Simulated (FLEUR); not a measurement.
# TiClO: which magnetic order is lowest

A self-consistent run ends on one state, which hangs on the start. Several orders of TiClO are started in FLEUR and their energies compared.

Program: FLEUR MaX-R8.1. Level of theory: PBEsol with U = 3.9 eV, J = 0.9 eV on Ti d; all-electron FLAPW, Dirac cores, scalar-relativistic bands. Results are calculated unless marked as measured.

The database entry behind the starting cell differs from later determinations by our own check (old inner coordinates), so it need not match the best structure at ambient conditions.

## Step 1: The starting structure

It takes space group Pmmn (No. 59, orthorhombic). The conventional cell has a = 3.380 Å, b = 3.790 Å, c = 8.030 Å, α = 90.00°, β = 90.00°, γ = 90.00°. Nearest to Ti lie 4 O at 1.95 to 2.26 Å and 2 Cl at 2.32 Å. Nearest to Cl lie 2 Ti at 2.32 Å. Nearest to O lie 4 Ti at 1.95 to 2.26 Å. Farther neighbours and most contacts between anions are not listed.

As a file:

```xyz
6
Lattice="3.3800 0.0000 0.0000 0.0000 3.7900 0.0000 0.0000 0.0000 8.0300" Properties=species:S:1:pos:R:3 pbc="T T T"
Ti    0.0000    1.8950    0.9797
Ti    1.6900    0.0000    7.0503
Cl    1.6900    1.8950    2.5696
Cl    0.0000    0.0000    5.4604
O     1.6900    1.8950    7.5080
O     0.0000    0.0000    0.5220
```

## Step 2: Run 1 (ferro ++)

The parallel start comes first: it shows whether parallel moments hold. The U counters the self-interaction that shrinks the moments of a localised shell.

inpgen writes inp.xml from crystal.txt; cutoffs, mixing, functional, smearing and local orbitals are then set in the file. The k list default-1 (kpts.xml, not shown) is a Γ-centred 6×6×6 mesh; where the ranks do not divide the number of points, some are split in two of half the weight.

The input, inp.xml:

```
<?xml version="1.0" encoding="UTF-8" standalone="no"?>
<fleurInput fleurInputVersion="0.39">
   <comment>
      TiClO
   </comment>
   <calculationSetup>
      <cutoffs Kmax="4.4" Gmax="13.2" GmaxXC="13.2" numbands="0"/>
      <scfLoop itmax="130" minDistance="0.0001" maxIterBroyd="15" imix="Anderson" alpha="0.05" precondParam="0.0" spinf="2.0" sdNocoIR="T"/>
      <coreElectrons ctail="T" frcor="F" kcrel="0" coretail_lmax="0"/>
      <xcFunctional name="PBEs" relativisticCorrections="F"/>
      <magnetism jspins="2"/>
      <soc l_soc="F" theta="0.0" phi="0.0" spav="F"/>
      <expertModes spex="0" secvar="F"/>
      <geometryOptimization l_f="F" forcealpha="1.0" forcemix="BFGS" epsdisp="0.00001" epsforce="0.00001"/>
      <ldaU l_linMix="F" mixParam="0.05" spinf="1.0"/>
   </calculationSetup>
   <cell>
      <bzIntegration valenceElectrons="50.0" mode="hist" fermiSmearingEnergy="0.00293995">
         <kPointListSelection listName="default-1"/>
         <xi:include xmlns:xi="http://www.w3.org/2001/XInclude" href="kpts.xml"> </xi:include>
      </bzIntegration>
      <xi:include xmlns:xi="http://www.w3.org/2001/XInclude" href="sym.xml"> </xi:include>
      <bulkLattice scale="1.0">
         <bravaisMatrix>
            <row-1>    6.3872743011479995     0.0000000000000000     0.0000000000000000</row-1>
            <row-2>    0.0000000000000000     7.1620620122339993     0.0000000000000000</row-2>
            <row-3>    0.0000000000000000     0.0000000000000000    15.1745007805379988</row-3>
         </bravaisMatrix>
      </bulkLattice>
   </cell>
   <atomSpecies>
      <species name="Titanium (1.002" element="Ti" atomicNumber="22">
         <mtSphere radius="2.29" gridPoints="757" logIncrement="0.016"/>
         <atomicCutoffs lmax="8" lnonsphr="6"/>
         <electronConfig flipSpins="F">
            <coreConfig>(1s1/2) (2s1/2) (2p1/2) (2p3/2)</coreConfig>
            <valenceConfig>(3s1/2) (3p1/2) (3p3/2) (4s1/2) (3d3/2) (3d5/2)</valenceConfig>
            <stateOccupation state="(3d3/2)" spinUp="0.4" spinDown="0.4"/>
            <stateOccupation state="(3d5/2)" spinUp="1.101" spinDown="0.099"/>
         </electronConfig>
         <energyParameters s="4" p="4" d="3" f="4"/>
         <ldaU l="2" U="3.9" J="0.9" l_amf="F"/>
         <lo type="SCLO" l="0" n="3" eDeriv="0"/>
         <lo type="SCLO" l="1" n="3" eDeriv="0"/>
      </species>
      <species name="Chlorine (Cl)" element="Cl" atomicNumber="17">
         <mtSphere radius="1.98" gridPoints="655" logIncrement="0.018"/>
         <atomicCutoffs lmax="8" lnonsphr="6"/>
         <electronConfig flipSpins="F">
            <coreConfig>(1s1/2) (2s1/2) (2p1/2) (2p3/2)</coreConfig>
            <valenceConfig>(3s1/2) (3p1/2) (3p3/2)</valenceConfig>
            <stateOccupation state="(3p1/2)" spinUp="0.833333" spinDown="0.833333"/>
            <stateOccupation state="(3p3/2)" spinUp="1.666667" spinDown="1.666667"/>
         </electronConfig>
         <energyParameters s="3" p="3" d="3" f="4"/>
      </species>
      <species name="Oxygen (O)" element="O" atomicNumber="8">
         <mtSphere radius="1.3" gridPoints="431" logIncrement="0.024"/>
         <atomicCutoffs lmax="6" lnonsphr="4"/>
         <electronConfig flipSpins="F">
            <coreConfig>(1s1/2)</coreConfig>
            <valenceConfig>(2s1/2) (2p1/2) (2p3/2)</valenceConfig>
            <stateOccupation state="(2p1/2)" spinUp="0.666667" spinDown="0.666667"/>
            <stateOccupation state="(2p3/2)" spinUp="1.333333" spinDown="1.333333"/>
         </electronConfig>
         <energyParameters s="2" p="2" d="3" f="4"/>
      </species>
   </atomSpecies>
   <atomGroups>
      <atomGroup species="Titanium (1.002">
         <relPos label="                   1">-1.000/4.000 1.000/4.000 .1220000000</relPos>
         <relPos label="                   2">1.000/4.000 -1.000/4.000 -.1220000000</relPos>
         <force calculate="T" relaxXYZ="TTT"/>
      </atomGroup>
      <atomGroup species="Chlorine (Cl)">
         <relPos label="                   3">1.000/4.000 1.000/4.000 8.000/25.000</relPos>
         <relPos label="                   4">-1.000/4.000 -1.000/4.000 -8.000/25.000</relPos>
         <force calculate="T" relaxXYZ="TTT"/>
      </atomGroup>
      <atomGroup species="Oxygen (O)">
         <relPos label="                   5">1.000/4.000 1.000/4.000 -.0650000000</relPos>
         <relPos label="                   6">-1.000/4.000 -1.000/4.000 .0650000000</relPos>
         <force calculate="T" relaxXYZ="TTT"/>
      </atomGroup>
   </atomGroups>
   <output dos="F" band="F" slice="F">
      <bandDOS minEnergy="-.5*Htr" maxEnergy="0.5*Htr" sigma="0.015" storeEVData="T"/>
      <plotting iplot="0" polar="F">
         <plot TwoD="T" vec1="  1.0  0.0  0.0" vec2="  0.0  1.0  0.0" vec3="  0.0  0.0  1.0" zero="  0.0  0.0  0.0" file="plot"/>
      </plotting>
      <moessbauerParams electricFieldGradient="F" isomerShift="F" coreHyperfine="F" valenceHyperfine="F"/>
   </output>
</fleurInput>
```

The input, crystal.txt:

```
TiClO
&input film=F cartesian=F /
3.38000000000  0.00000000000  0.00000000000
0.00000000000  3.79000000000  0.00000000000
0.00000000000  0.00000000000  8.03000000000
1.8897261246
1.0 1.0 1.0

6
22 0.00000000000  0.50000000000  0.12200000000 : 1.002
22 0.50000000000  0.00000000000  0.87800000000 : 1.002
17 0.50000000000  0.50000000000  0.32000000000
17 0.00000000000  0.00000000000  0.68000000000
8 0.50000000000  0.50000000000  0.93500000000
8 0.00000000000  0.00000000000  0.06500000000

&kpt div1=6 div2=6 div3=6 gamma=T /
```

Started as:

```
$ OMP_NUM_THREADS=1 inpgen -f crystal.txt > inpgen.log  # inp.xml is then edited as shown
$ OMP_NUM_THREADS=1 mpirun -n 4 fleur_MPI > fleur.log
```

What it wrote:

```text
Welcome to FLEUR        (www.flapw.de)
      MaX-Release 8.1          (www.max-centre.eu)

 ========== k-point set info ==========
 Selected k-point list: default-1
 k-point list type: mesh
 6 x 6 x 6
 Number of k points: 64

 ------------Calculation Setup---------------------------
 Number of MPI-tasks      :            4
 Number of PE/node        :            4
 Number of OMP-threads    :            1
 k-points in parallel     :            4
 pe's per k-point         :            1
 No of k-point loops      :           16
 Eigenvalue solver        :       lapack
 Number of basis functions:         1050
 Approximate size of matrices (H+S) per k-point:         0.016 GB
 --------------------------------------------------------
 no density matrix found ... skipping LDA+U
 Reset of history
 Iteration:     1   Distance:      17.31803806 me/bohr^3
 Iteration:     2   Distance:      16.00407532 me/bohr^3
 Iteration:     3   Distance:      13.69767256 me/bohr^3
 Iteration:     4   Distance:       7.37630592 me/bohr^3
 Iteration:     5   Distance:       8.42454161 me/bohr^3
 Iteration:     6   Distance:       6.93838523 me/bohr^3
 Iteration:     7   Distance:       6.95977040 me/bohr^3
 Iteration:     8   Distance:       4.48839075 me/bohr^3
 Iteration:     9   Distance:       4.14049935 me/bohr^3
 Iteration:    10   Distance:       2.17865461 me/bohr^3
 Iteration:    11   Distance:       2.04716981 me/bohr^3
 Iteration:    12   Distance:       1.36282917 me/bohr^3
 Iteration:    13   Distance:       2.58427066 me/bohr^3
 Iteration:    14   Distance:       1.51448574 me/bohr^3
 Iteration:    15   Distance:       1.40642232 me/bohr^3
 Iteration:    16   Distance:       0.53367098 me/bohr^3
 Iteration:    17   Distance:       0.49462407 me/bohr^3
 Iteration:    18   Distance:       0.47225260 me/bohr^3
 Iteration:    19   Distance:       0.09230259 me/bohr^3
 Iteration:    20   Distance:       0.18664305 me/bohr^3
 Iteration:    21   Distance:       0.05192223 me/bohr^3
 Iteration:    22   Distance:       0.03447881 me/bohr^3
 Iteration:    23   Distance:       0.01622269 me/bohr^3
 Iteration:    24   Distance:       0.00862728 me/bohr^3
 Iteration:    25   Distance:       0.00171436 me/bohr^3
 Iteration:    26   Distance:       0.00147833 me/bohr^3
 Iteration:    27   Distance:       0.00038018 me/bohr^3
 Iteration:    28   Distance:       0.00017420 me/bohr^3
 Iteration:    29   Distance:       0.00016335 me/bohr^3
 Iteration:    30   Distance:       0.00004300 me/bohr^3

 ********************************************************************
 Run finished successfully
 Stop message:
   all done
 ********************************************************************

--- out.xml (last complete iteration) ---
<iteration numberForCurrentRun="   30" overallNumber="   30">
         [... left out ...]
         <bandgap value="1.1711641314" units="eV"/>
         <sumValenceSingleParticleEnergies value="-22.5788001995" units="Htr"/>
         <FermiEnergy value="0.2199123537" units="Htr"/>
         <valenceDensity>
            <mtCharges spin="1">
               <mtCharge atomType="1" total="5.5258849" s="1.0867344" p="3.0835445" d="1.3071240" f="0.0364059"/>
               <mtCharge atomType="2" total="2.5323530" s="0.7803586" p="1.7336773" d="0.0159285" f="0.0018774"/>
               <mtCharge atomType="3" total="2.0551645" s="0.6385751" p="1.4148506" d="0.0014842" f="0.0002196"/>
            </mtCharges>
            <mtCharges spin="2">
               <mtCharge atomType="1" total="4.6609119" s="1.0802888" p="3.0784732" d="0.4541462" f="0.0356181"/>
               <mtCharge atomType="2" total="2.5212935" s="0.7806686" p="1.7317002" d="0.0079298" f="0.0007515"/>
               <mtCharge atomType="3" total="2.0634153" s="0.6394336" p="1.4227727" d="0.0010118" f="0.0001701"/>
            </mtCharges>
            <spinDependentCharge spin="1" total="26.0000000" interstitial="5.7731952" mtSpheres="20.2268048"/>
            <spinDependentCharge spin="2" total="24.0000000" interstitial="5.5087587" mtSpheres="18.4912413"/>
            <totalCharge value="50.0000000000"/>
         </valenceDensity>
         [... left out ...]
         <allElectronCharges>
            <spinDependentCharge spin="1" total="48.0000000" interstitial="5.7732788" mtSpheres="42.2267212"/>
            <spinDependentCharge spin="2" total="46.0000000" interstitial="5.5088422" mtSpheres="40.4911578"/>
            <totalCharge value="93.9999999846"/>
         </allElectronCharges>
         <magneticMomentsInMTSpheres units="muBohr">
            <globalMagMoment atomType="1" vec="0.00000   0.00000   0.86497"/>
            <localMagMoment atomType="1" vec="0.00000   0.00000   0.86497"/>
            <globalMagMoment atomType="2" vec="0.00000   0.00000   0.01106"/>
            <localMagMoment atomType="2" vec="0.00000   0.00000   0.01106"/>
            <globalMagMoment atomType="3" vec="0.00000   0.00000  -0.00825"/>
            <localMagMoment atomType="3" vec="0.00000   0.00000  -0.00825"/>
         </magneticMomentsInMTSpheres>
         <moessbauerParams unitsHFF="kG" unitsIS="e/bohr^3" unitsEFG="Htr/bohr^2">
         </moessbauerParams>
         <totalEnergy value="    -2777.5971626158" units="Htr">
            <sumOfEigenvalues value="    -1594.6059438264">
               <coreElectrons value="-1572.0271436269"/>
               <valenceElectrons value="-22.5788001995"/>
            </sumOfEigenvalues>
            <densityCoulombPotentialIntegral value="-4191.2398227333"/>
            <densityEffectivePotentialIntegral value="-4392.5625610555"/>
            <chargeDenXCDenIntegral value="-154.0928549859"/>
            <FockExchangeEnergyValence value="0.0000000000"/>
            <FockExchangeEnergyCore value="0.0000000000"/>
            <atomTypeDependentContributions atomType="1">
               <electronNucleiInteractionDifferentMTs value="2018.6370713385"/>
               <MadelungTerm value="-19.0667537697"/>
            </atomTypeDependentContributions>
            <atomTypeDependentContributions atomType="2">
               <electronNucleiInteractionDifferentMTs value="1088.1652022164"/>
               <MadelungTerm value="-18.8221938507"/>
            </atomTypeDependentContributions>
            <atomTypeDependentContributions atomType="3">
               <electronNucleiInteractionDifferentMTs value="170.0886551268"/>
               <MadelungTerm value="-11.1569940035"/>
            </atomTypeDependentContributions>
            <dftUCorrection value="-0.0958568133"/>
            <tkbTimesEntropy value="0.0000046811"/>
            <freeEnergy value="-2777.5971672970"/>
            <extrapolationTo0K value="-2777.5971649564"/>
         </totalEnergy>
         <ldaUDensityMatrix>
            <densityMatrixFor spin="1" atomType="1" uIndex="1" l="2" U="3.90000000" J="0.90000000">
               (+0.20162,+0.00000) (+0.00000,+0.00000) (-0.18406,+0.00000) (+0.00000,+0.00000) (+0.13647,+0.00000)
               (+0.00000,+0.00000) (+0.10314,+0.00000) (+0.00000,+0.00000) (-0.02219,+0.00000) (+0.00000,+0.00000)
               (-0.18406,+0.00000) (+0.00000,+0.00000) (+0.69759,+0.00000) (+0.00000,+0.00000) (-0.18406,+0.00000)
               (+0.00000,+0.00000) (-0.02219,+0.00000) (+0.00000,+0.00000) (+0.10314,+0.00000) (+0.00000,+0.00000)
               (+0.13647,+0.00000) (+0.00000,+0.00000) (-0.18406,+0.00000) (+0.00000,+0.00000) (+0.20162,+0.00000)
            </densityMatrixFor>
            <densityMatrixFor spin="2" atomType="1" uIndex="1" l="2" U="3.90000000" J="0.90000000">
               (+0.10294,+0.00000) (+0.00000,+0.00000) (+0.04326,+0.00000) (+0.00000,+0.00000) (+0.04415,+0.00000)
               (+0.00000,+0.00000) (+0.09691,+0.00000) (+0.00000,+0.00000) (-0.02526,+0.00000) (+0.00000,+0.00000)
               (+0.04326,+0.00000) (+0.00000,+0.00000) (+0.05445,+0.00000) (+0.00000,+0.00000) (+0.04326,+0.00000)
               (+0.00000,+0.00000) (-0.02526,+0.00000) (+0.00000,+0.00000) (+0.09691,+0.00000) (+0.00000,+0.00000)
               (+0.04415,+0.00000) (+0.00000,+0.00000) (+0.04326,+0.00000) (+0.00000,+0.00000) (+0.10294,+0.00000)
            </densityMatrixFor>
         </ldaUDensityMatrix>
         <ldaUDensityMatrixConvergence>
            <distance spin="1" distance="0.000002"/>
            <distance spin="2" distance="0.000002"/>
         </ldaUDensityMatrixConvergence>
         <densityConvergence units="me/bohr^3">
            <chargeDensity spin="1" distance="0.0000291707"/>
            <chargeDensity spin="2" distance="0.0000303312"/>
            <overallChargeDensity distance="0.0000411471"/>
            <spinDensity distance="0.0000429970"/>
         </densityConvergence>
      </iteration>
```

Run time: 5.7 min. Hardware: 4 MPI ranks of AMD EPYC 7R43, shared host; peak memory 0.51 GiB; 23 min of CPU time.

Spin moment in the muffin-tin sphere by atom:

| atom | spin moment in the muffin-tin sphere (μB) |
| --- | --- |
| Ti1 | 0.865 |
| Ti2 | 0.865 |
| Cl3 | 0.011 |
| Cl4 | 0.011 |
| O5 | -0.008 |
| O6 | -0.008 |

Read from the output:

```
free energy                                                       : -75582.2694 eV
program's band gap on this mesh (in a metal only a level spacing) : 1.171 eV
magnetization                                                     : 2 μB
final state                                                       : ferromagnetic
```

After 30 cycles the largest moment stands at 0.865 μB.

[end of part 1 of 2]

[Logs and program files are shortened in this print: banners, set-up blocks, solver, clock and traceback lines can be left out without a mark of their own.]

[Logs are printed without paths, hosts, clocks, repeated set-up lines and the standing remarks that a program may print on its own settings, such as how far it seeks lower states.]

[Hosts, paths, dates, database ids (printed as entryN), source tags and the programs' standing remarks are cut or masked in the printed files.]

[Where a cell is said to come from a database of computed structures, the database is the Materials Project.]
